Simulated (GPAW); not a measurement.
**Zr2NOS MXene monolayer: work function by functional and basis**

Wanted: work functions and dipole of Zr2NOS MXene monolayer, with the cost of each level.

Calculated with GPAW 26.7.0; GPAW, PAW setups; layer in a repeated cell with vacuum, relaxation of atoms and in-plane cell, in the first sound run; inputs show where later runs differ.

## 1. Starting point

The cell holds 5 atoms: 1 S, 2 Zr, 1 N and 1 O. Cell: a = 3.217 Å, b = 3.217 Å, c = 19.637 Å, α = 90.0°, β = 90.0°, γ = 120.0°. Vacuum lies along c.

## 2. Relaxation

Forces are removed first; all later runs use this geometry.

run.py

```python
import json
import numpy as np
from ase import Atoms
from ase.filters import FrechetCellFilter
from ase.optimize import BFGS
from gpaw import GPAW, PW

slab = Atoms(
    ['S', 'Zr', 'N', 'Zr', 'O'],
    positions=[
        [-0.00000, 1.85762, 7.00000],
        [1.60875, 0.92881, 8.85468],
        [0.00000, 0.00000, 10.12422],
        [-0.00000, 1.85762, 11.39376],
        [1.60875, 0.92881, 12.63653]],
    cell=[[3.2175, 0.0, 0.0], [-1.60875, 2.78644, 0.0], [0.0, 0.0, 19.6365]],
    pbc=[True, True, True])

slab.calc = GPAW(mode=PW(600), xc='PBE', kpts={'size': (12, 12, 1), 'gamma': True},
                 occupations={'name': 'fermi-dirac', 'width': 0.05}, nbands='160%',
                 convergence={'density': 1e-05}, maxiter=200,
                 symmetry={'tolerance': 1e-3}, txt='slab.txt')
result = {}
# The in-plane cell is free; stress needs a cell that repeats along all three vectors
path = []
opt = BFGS(FrechetCellFilter(slab, mask=[1, 1, 0, 0, 0, 1]), maxstep=0.2)
opt.attach(lambda: path.append((slab.get_potential_energy(), slab.positions.tolist(), slab.get_forces().tolist())))
result['relaxed'] = bool(opt.run(fmax=0.02, steps=45))
result['path'] = path
result['cell'] = slab.cell.tolist()
print('in-plane lattice', slab.cell.cellpar().round(4)[[0, 1, 5]])
energy = slab.get_potential_energy()
fermi = slab.calc.get_fermi_level()
v = slab.calc.get_electrostatic_potential().mean((0, 1)) - fermi
n = slab.calc.get_pseudo_density().mean((0, 1))
L = slab.cell[2, 2]
z = np.arange(len(v)) * L / len(v)
low, high = slab.positions[:, 2].min(), slab.positions[:, 2].max()
below, above = np.interp([low - 4.8, high + 4.8], z, v)
slopes = [np.interp(x, z, np.gradient(v, z)) for x in (low - 4.8, high + 4.8)]
eps = np.array([[slab.calc.get_eigenvalues(k, s) for k in range(len(slab.calc.get_ibz_k_points()))]
                for s in range(slab.calc.get_number_of_spins())]) - fermi
top, bottom = eps[eps < 0].max(), eps[eps > 0].min()
dipole = slab.get_dipole_moment()[2]
print(f'energy {energy:.4f} eV, Fermi level {fermi:.4f} eV, dipole {dipole:.5f} e A')
print(f'potential 4.8 A off the faces, from the Fermi level: lower {below:.4f} eV, upper {above:.4f} eV')
print(f'slope of the potential there: lower {slopes[0]:.5f}, upper {slopes[1]:.5f} eV/A')
print(f'nearest levels on the mesh: {top:.4f} and {bottom:.4f} eV')
print('magnetic moment', round(slab.get_magnetic_moment(), 3))
result.update(energy=energy, fermi=fermi, dipole=dipole, below=below, above=above, slopes=slopes, edges=[top, bottom],
              z=z.tolist(), v=v.tolist(), n=n.tolist(), positions=slab.positions.tolist(),
              forces=slab.get_forces(apply_constraint=False).tolist(), moments=slab.get_magnetic_moments().tolist())
json.dump(result, open('result.json', 'w'))
```

Command:

```console
OMP_NUM_THREADS=1 OPENBLAS_NUM_THREADS=1 python run.py
```

What it wrote:

```text
Step          Energy          fmax
BFGS:    0      -41.618122        4.375157
BFGS:    1      -42.086640        2.081107
BFGS:    2      -42.351683        1.030923
BFGS:    3      -42.382917        0.626691
BFGS:    4      -42.476160        0.577903
BFGS:    5      -42.509715        0.477133
BFGS:    6      -42.540667        0.476109
BFGS:    7      -42.554686        0.317113
BFGS:    8      -42.561625        0.155804
BFGS:    9      -42.562850        0.132167
BFGS:   10      -42.562457        0.070113
BFGS:   11      -42.561927        0.024206
BFGS:   12      -42.561944        0.017416
in-plane lattice [  3.3045   3.3045 120.    ]
energy -42.5533 eV, Fermi level 0.5807 eV, dipole 0.09022 e A
potential 4.8 A off the faces, from the Fermi level: lower 5.3299 eV, upper 4.9071 eV
slope of the potential there: lower 0.08777, upper 0.08841 eV/A
nearest levels on the mesh: -0.0045 and 0.0355 eV
magnetic moment 0.0
```

Wall time 17 min (1 thread of Arm Neoverse V1, shared host); peak memory 0.6 GiB.

This step gave:

* dipole along the normal: 0.09022 e·Å
* levels nearest the Fermi level on the mesh: -0.004461, 0.03553 eV from the Fermi level

The electrostatic potential energy of an electron (without an applied field's), less the Fermi level, planar mean oscillates, so the rows of the table below give means over windows of 0.5 Å about each position, cut where the curve ends. Its maxima inside the range that stand out by 2 % of the span (Å: eV): 7.89: -5.26, 9.73: -5.88, 10.61: -7.08. Its minima: 7.19: -16.8, 8.77: -21.8, 10.17: -11.9, 11.48: -22.5.

The electrostatic potential energy of an electron (without an applied field's), less the Fermi level, planar mean by z; means over each step:

z (Å), electrostatic potential energy of an electron (without an applied field's), less the Fermi level, planar mean (eV) and a bar from the least value:
```
      0.0        5.1 ##############################
      0.5        5.2 ##############################
      1.0        5.2 ##############################
      1.5        5.3 ##############################
      2.0        5.3 ##############################
      2.5        5.3 ##############################
      3.0        5.4 ##############################
      3.5        5.4 ##############################
      4.0        5.5 ##############################
      4.5        5.5 ##############################
      5.0        5.5 ##############################
      5.5        5.4 ##############################
      6.0        4.4 #############################
      6.5       -0.2 ########################
      7.0      -12.7 ##########
      7.5      -10.7 ############
      8.0       -6.7 ################
      8.5      -16.8 #####
      9.0      -18.6 ###
      9.5       -8.1 ###############
     10.0       -9.3 #############
     10.5       -8.4 ##############
     11.0      -13.5 #########
     11.5      -21.3 
     12.0      -14.7 #######
     12.5       -9.6 #############
     13.0        0.9 #########################
     13.5        4.0 ############################
     14.0        4.5 #############################
     14.5        4.6 #############################
     15.0        4.7 #############################
     15.5        4.8 #############################
     16.0        4.8 #############################
     16.5        4.8 #############################
     17.0        4.9 #############################
     17.5        4.9 #############################
     18.0        5.0 #############################
     18.5        5.0 #############################
     19.0        5.1 ##############################
     19.5        5.1 ##############################
```

The pseudo valence density, planar mean oscillates, so the rows of the table below give means over windows of 1 Å about each position, cut where the curve ends. Its maxima inside the range that stand out by 2 % of the span (Å: e/Å³): 7.5: 0.469, 8.8: 1.13, 10.2: 0.633, 11.6: 1.14, 12.3: 0.872. Its minima: 7.9: 0.423, 9.5: 0.458, 10.7: 0.493, 12.1: 0.818.

The pseudo valence density, planar mean by z; means over each step:

z (Å), pseudo valence density, planar mean (e/Å³) and a bar:
```
        3       0.00 
        4       0.00 
        5       0.00 
        6       0.09 ###
        7       0.38 #############
        8       0.51 #################
        9       0.83 ############################
       10       0.56 ###################
       11       0.73 ########################
       12       0.91 ##############################
       13       0.31 ##########
       14       0.01 
       15       0.00 
       16       0.00
```

The relaxation lowered the energy of the cell by 0.945 eV (energies extrapolated to zero smearing; the optimiser's log prints free energies). The largest force left on a free atom is 0.017 eV/Å.

## 3. The slab's potential

With the geometry fixed, the planar mean of the potential gives the vacuum level on each side.

This step: GPAW, PAW setups; slab in vacuum (GPAW 26.7.0).

The cell differs from the one that the last finished run ended in (c 19.637 → 19.233 Å).

Changes to run.py since step 2:

```diff
@@ -3,4 +3,2 @@
 from ase import Atoms
-from ase.filters import FrechetCellFilter
-from ase.optimize import BFGS
 from gpaw import GPAW, PW
@@ -10,23 +8,16 @@
     positions=[
-        [-0.00000, 1.85762, 7.00000],
-        [1.60875, 0.92881, 8.85468],
-        [0.00000, 0.00000, 10.12422],
-        [-0.00000, 1.85762, 11.39376],
-        [1.60875, 0.92881, 12.63653]],
-    cell=[[3.2175, 0.0, 0.0], [-1.60875, 2.78644, 0.0], [0.0, 0.0, 19.6365]],
-    pbc=[True, True, True])
+        [-0.00000, 1.90784, 7.00000],
+        [1.65224, 0.95392, 8.61829],
+        [-0.00000, -0.00000, 9.99100],
+        [0.00000, 1.90784, 11.29277],
+        [1.65224, 0.95392, 12.23348]],
+    cell=[[3.30448, -0.0, 0.0], [-1.65224, 2.86177, 0.0], [0.0, 0.0, 19.2335]],
+    pbc=[True, True, False])
 
-slab.calc = GPAW(mode=PW(600), xc='PBE', kpts={'size': (12, 12, 1), 'gamma': True},
+slab.calc = GPAW(mode=PW(500), xc='PBE', kpts={'size': (12, 12, 1), 'gamma': True},
                  occupations={'name': 'fermi-dirac', 'width': 0.05}, nbands='160%',
                  convergence={'density': 1e-05}, maxiter=200,
+                 poissonsolver={'dipolelayer': 'xy'},
                  symmetry={'tolerance': 1e-3}, txt='slab.txt')
 result = {}
-# The in-plane cell is free; stress needs a cell that repeats along all three vectors
-path = []
-opt = BFGS(FrechetCellFilter(slab, mask=[1, 1, 0, 0, 0, 1]), maxstep=0.2)
-opt.attach(lambda: path.append((slab.get_potential_energy(), slab.positions.tolist(), slab.get_forces().tolist())))
-result['relaxed'] = bool(opt.run(fmax=0.02, steps=45))
-result['path'] = path
-result['cell'] = slab.cell.tolist()
-print('in-plane lattice', slab.cell.cellpar().round(4)[[0, 1, 5]])
 energy = slab.get_potential_energy()
```

What it wrote:

```text
energy -41.7592 eV, Fermi level 0.7151 eV, dipole 0.05991 e A
potential 4.8 A off the faces, from the Fermi level: lower 5.6724 eV, upper 4.5274 eV
slope of the potential there: lower 0.00029, upper 0.00031 eV/A
nearest levels on the mesh: -0.0037 and 0.0351 eV
magnetic moment 0.0
```

It took 82 s on 1 thread; peak memory 0.26 GiB.

Numbers from this step:

```yaml
dipole_along_the_normal: 0.05991 e·Å
levels_nearest_the_fermi_level_on_the_mesh: -0.003670, 0.03507 eV from the Fermi level
upper_work_function: 4.527 eV
lower_work_function: 5.672 eV
```

The electrostatic potential energy of an electron (without an applied field's), less the Fermi level, planar mean oscillates, so the rows of the table below give means over windows of 0.5 Å about each position, cut where the curve ends. Its maxima inside the range that stand out by 2 % of the span (Å: eV): 1.54: 5.67, 7.69: -5.23, 9.52: -5.84, 10.39: -7.16. Its minima: 7.02: -16.8, 8.66: -21.8, 10.00: -11.9, 11.25: -22.4.

Electrostatic potential energy of an electron (without an applied field's), less the Fermi level, planar mean against z; means over each step:

| z (Å) | electrostatic potential energy of an electron (without an applied field's), less the Fermi level, planar mean (eV) |
| --- | --- |
| 0.0 | 5.31 |
| 0.5 | 5.64 |
| 1.0 | 5.67 |
| 1.5 | 5.67 |
| 2.0 | 5.67 |
| 2.5 | 5.67 |
| 3.0 | 5.67 |
| 3.5 | 5.67 |
| 4.0 | 5.67 |
| 4.5 | 5.65 |
| 5.0 | 5.59 |
| 5.5 | 5.25 |
| 6.0 | 3.54 |
| 6.5 | -3.92 |
| 7.0 | -14.8 |
| 7.5 | -7.56 |
| 8.0 | -9.25 |
| 8.5 | -19.8 |
| 9.0 | -14.9 |
| 9.5 | -6.84 |
| 10.0 | -10.4 |
| 10.5 | -8.34 |
| 11.0 | -17.6 |
| 11.5 | -19.8 |
| 12.0 | -13.3 |
| 12.5 | -5.58 |
| 13.0 | 2.56 |
| 13.5 | 4.18 |
| 14.0 | 4.46 |
| 14.5 | 4.51 |
| 15.0 | 4.52 |
| 15.5 | 4.53 |
| 16.0 | 4.53 |
| 16.5 | 4.53 |
| 17.0 | 4.53 |
| 17.5 | 4.53 |
| 18.0 | 4.53 |
| 18.5 | 4.53 |
| 19.0 | 4.69 |

The pseudo valence density, planar mean oscillates, so the rows of the table below give means over windows of 0.5 Å about each position, cut where the curve ends. Its maxima inside the range that stand out by 2 % of the span (Å: e/Å³): 7.31: 0.467, 8.66: 1.13, 10.00: 0.630, 11.35: 1.16, 12.12: 0.875. Its minima: 7.69: 0.425, 9.42: 0.453, 10.58: 0.488, 11.92: 0.820.

Table of pseudo valence density, planar mean by z; means over each step:

| z (Å) | pseudo valence density, planar mean (e/Å³) |
| --- | --- |
| 3.5 | 4.2e-5 |
| 4.0 | 2.0e-4 |
| 4.5 | 0.00102 |
| 5.0 | 0.00520 |
| 5.5 | 0.0256 |
| 6.0 | 0.121 |
| 6.5 | 0.317 |
| 7.0 | 0.402 |
| 7.5 | 0.447 |
| 8.0 | 0.519 |
| 8.5 | 0.979 |
| 9.0 | 0.739 |
| 9.5 | 0.502 |
| 10.0 | 0.609 |
| 10.5 | 0.534 |
| 11.0 | 0.848 |
| 11.5 | 1.02 |
| 12.0 | 0.840 |
| 12.5 | 0.589 |
| 13.0 | 0.148 |
| 13.5 | 0.0235 |
| 14.0 | 0.00424 |
| 14.5 | 7.4e-4 |
| 15.0 | 1.5e-4 |
| 15.5 | 3.0e-5 |

Force by atom:

| atom | x (eV/Å) | y (eV/Å) | z (eV/Å) | size |
| --- | --- | --- | --- | --- |
| S1 | 0.0000 | 0.0000 | 0.0131 | 0.0131 |
| Zr2 | 0.0000 | 0.0000 | -0.0238 | 0.0238 |
| N3 | 0.0000 | 0.0000 | -0.0109 | 0.0109 |
| Zr4 | 0.0000 | 0.0000 | -0.0107 | 0.0107 |
| O5 | 0.0000 | 0.0000 | 0.0899 | 0.0899 |

The potential is flat to 3.1e-4 eV/Å where it is read, so the vacuum is wide enough.

## 4. Self-consistent run: xc = "revPBE"

The same geometry under revPBE, to see how far the functional moves the levels against the vacuum.

Changes to run.py since step 3:

```diff
@@ -16,3 +16,3 @@
 
-slab.calc = GPAW(mode=PW(500), xc='PBE', kpts={'size': (12, 12, 1), 'gamma': True},
+slab.calc = GPAW(mode=PW(500), xc='revPBE', kpts={'size': (12, 12, 1), 'gamma': True},
                  occupations={'name': 'fermi-dirac', 'width': 0.05}, nbands='160%',
```

What it wrote:

```text
energy -40.0538 eV, Fermi level 0.8247 eV, dipole 0.06294 e A
potential 4.8 A off the faces, from the Fermi level: lower 5.5774 eV, upper 4.3744 eV
slope of the potential there: lower 0.00029, upper 0.00031 eV/A
nearest levels on the mesh: -0.0043 and 0.0353 eV
magnetic moment 0.0
```

Run time: 83 s. Hardware: 1 thread; peak memory 0.26 GiB.

This step gave:

```
dipole along the normal                    : 0.06294 e·Å
levels nearest the Fermi level on the mesh : -0.004347, 0.03533 eV from the Fermi level
upper work function                        : 4.374 eV
lower work function                        : 5.577 eV
```

The electrostatic potential energy of an electron (without an applied field's), less the Fermi level, planar mean oscillates, so the rows of the table below give means over windows of 0.5 Å about each position, cut where the curve ends. Its maxima inside the range that stand out by 2 % of the span (Å: eV): 1.54: 5.58, 7.69: -5.30, 9.52: -5.92, 10.39: -7.25. Its minima: 7.02: -16.9, 8.66: -21.8, 10.00: -12.0, 11.25: -22.5.

Table of electrostatic potential energy of an electron (without an applied field's), less the Fermi level, planar mean by z; means over each step:

| z (Å) | electrostatic potential energy of an electron (without an applied field's), less the Fermi level, planar mean (eV) |
| --- | --- |
| 0.0 | 5.20 |
| 0.5 | 5.54 |
| 1.0 | 5.58 |
| 1.5 | 5.58 |
| 2.0 | 5.58 |
| 2.5 | 5.58 |
| 3.0 | 5.58 |
| 3.5 | 5.58 |
| 4.0 | 5.57 |
| 4.5 | 5.56 |
| 5.0 | 5.49 |
| 5.5 | 5.16 |
| 6.0 | 3.46 |
| 6.5 | -3.98 |
| 7.0 | -14.9 |
| 7.5 | -7.63 |
| 8.0 | -9.32 |
| 8.5 | -19.9 |
| 9.0 | -14.9 |
| 9.5 | -6.92 |
| 10.0 | -10.5 |
| 10.5 | -8.43 |
| 11.0 | -17.7 |
| 11.5 | -19.9 |
| 12.0 | -13.4 |
| 12.5 | -5.70 |
| 13.0 | 2.42 |
| 13.5 | 4.03 |
| 14.0 | 4.31 |
| 14.5 | 4.36 |
| 15.0 | 4.37 |
| 15.5 | 4.37 |
| 16.0 | 4.37 |
| 16.5 | 4.37 |
| 17.0 | 4.37 |
| 17.5 | 4.37 |
| 18.0 | 4.38 |
| 18.5 | 4.38 |
| 19.0 | 4.54 |

The pseudo valence density, planar mean oscillates, so the rows of the table below give means over windows of 1 Å about each position, cut where the curve ends. Its maxima inside the range that stand out by 2 % of the span (Å: e/Å³): 7.3: 0.467, 8.7: 1.13, 10.0: 0.629, 11.3: 1.16, 12.1: 0.874. Its minima: 7.7: 0.425, 9.4: 0.453, 10.6: 0.488, 11.9: 0.820.

The pseudo valence density, planar mean by z; means over each step:

| z (Å) | pseudo valence density, planar mean (e/Å³) |
| --- | --- |
| 3 | 1.2e-5 |
| 4 | 2.8e-4 |
| 5 | 0.00692 |
| 6 | 0.137 |
| 7 | 0.406 |
| 8 | 0.593 |
| 9 | 0.753 |
| 10 | 0.574 |
| 11 | 0.828 |
| 12 | 0.840 |
| 13 | 0.191 |
| 14 | 0.00569 |
| 15 | 2.1e-4 |
| 16 | 9.5e-6 |

Force by atom:

| atom | x (eV/Å) | y (eV/Å) | z (eV/Å) | size |
| --- | --- | --- | --- | --- |
| S1 | 0.000 | 0.000 | -0.131 | 0.131 |
| Zr2 | 0.000 | 0.000 | -0.052 | 0.052 |
| N3 | 0.000 | 0.000 | -0.007 | 0.007 |
| Zr4 | 0.000 | 0.000 | -0.044 | 0.044 |
| O5 | 0.000 | 0.000 | 0.306 | 0.306 |

The upper face's work function is 4.374 eV, against 4.527 eV in the first plane-wave PBE run at this geometry.

## 5. Self-consistent run: xc = "LDA"

The same geometry under LDA, to see how far the functional moves the levels against the vacuum.

Changes to run.py since step 4:

```diff
@@ -16,3 +16,3 @@
 
-slab.calc = GPAW(mode=PW(500), xc='revPBE', kpts={'size': (12, 12, 1), 'gamma': True},
+slab.calc = GPAW(mode=PW(500), xc='LDA', kpts={'size': (12, 12, 1), 'gamma': True},
                  occupations={'name': 'fermi-dirac', 'width': 0.05}, nbands='160%',
```

What it wrote:

```text
energy -45.9507 eV, Fermi level 0.3892 eV, dipole 0.05154 e A
potential 4.8 A off the faces, from the Fermi level: lower 5.9191 eV, upper 4.9342 eV
slope of the potential there: lower 0.00030, upper 0.00031 eV/A
nearest levels on the mesh: -0.0396 and 0.0018 eV
magnetic moment 0.0
```

Run time: 78 s. Hardware: 1 thread; peak memory 0.26 GiB.

Numbers from this step:

```
dipole along the normal                    : 0.05154 e·Å
levels nearest the Fermi level on the mesh : -0.03963, 0.001773 eV from the Fermi level
upper work function                        : 4.934 eV
lower work function                        : 5.919 eV
```

The upper face's work function is 4.934 eV, against 4.527 eV in the first plane-wave PBE run at this geometry.

## 6. Self-consistent run: xc = "vdW-DF2"

The same geometry under vdW-DF2, to see how far the functional moves the levels against the vacuum (the van der Waals functionals take revPBE setups).

Changes to run.py since step 5:

```diff
@@ -16,3 +16,3 @@
 
-slab.calc = GPAW(mode=PW(500), xc='LDA', kpts={'size': (12, 12, 1), 'gamma': True},
+slab.calc = GPAW(mode=PW(500), xc='vdW-DF2', kpts={'size': (12, 12, 1), 'gamma': True},
                  occupations={'name': 'fermi-dirac', 'width': 0.05}, nbands='160%',
```

What it wrote:

```text
energy -245.3628 eV, Fermi level 0.5253 eV, dipole 0.05526 e A
potential 4.8 A off the faces, from the Fermi level: lower 6.0088 eV, upper 4.9526 eV
slope of the potential there: lower 0.00019, upper 0.00039 eV/A
nearest levels on the mesh: -0.0138 and 0.0299 eV
magnetic moment 0.0
```

The job ended after 4.3 min (1 thread; peak memory 0.42 GiB).

This step gave:

* dipole along the normal: 0.05526 e·Å
* levels nearest the Fermi level on the mesh: -0.01376, 0.02995 eV from the Fermi level
* upper work function: 4.953 eV
* lower work function: 6.009 eV

The upper face's work function is 4.953 eV, against 4.527 eV in the first plane-wave PBE run at this geometry.

## 7. OptPBE vdW: xc = "optPBE-vdW"

The same geometry under optPBE-vdW, to see how far the functional moves the levels against the vacuum (the van der Waals functionals take revPBE setups).

Changes to run.py since step 6:

```diff
@@ -16,3 +16,3 @@
 
-slab.calc = GPAW(mode=PW(500), xc='vdW-DF2', kpts={'size': (12, 12, 1), 'gamma': True},
+slab.calc = GPAW(mode=PW(500), xc='optPBE-vdW', kpts={'size': (12, 12, 1), 'gamma': True},
                  occupations={'name': 'fermi-dirac', 'width': 0.05}, nbands='160%',
```

What it wrote:

```text
energy -78.0002 eV, Fermi level 0.5781 eV, dipole 0.05897 e A
potential 4.8 A off the faces, from the Fermi level: lower 5.8798 eV, upper 4.7528 eV
slope of the potential there: lower 0.00029, upper 0.00031 eV/A
nearest levels on the mesh: -0.0067 and 0.0367 eV
magnetic moment 0.0
```

It took 97 s on 1 thread; peak memory 0.42 GiB.

Numbers from this step:

```
dipole along the normal                    : 0.05897 e·Å
levels nearest the Fermi level on the mesh : -0.006739, 0.03672 eV from the Fermi level
upper work function                        : 4.753 eV
lower work function                        : 5.880 eV
```

The upper face's work function is 4.753 eV, against 4.527 eV in the first plane-wave PBE run at this geometry.

(Part 1 of 2 ends here.)

[Logs are printed without paths, hosts, clocks, repeated set-up lines and the standing remarks that a program may print on its own settings, such as how far it seeks lower states.]

[Hosts, paths, dates, database ids (printed as entryN), source tags and the programs' standing remarks are cut or masked in the printed files.]
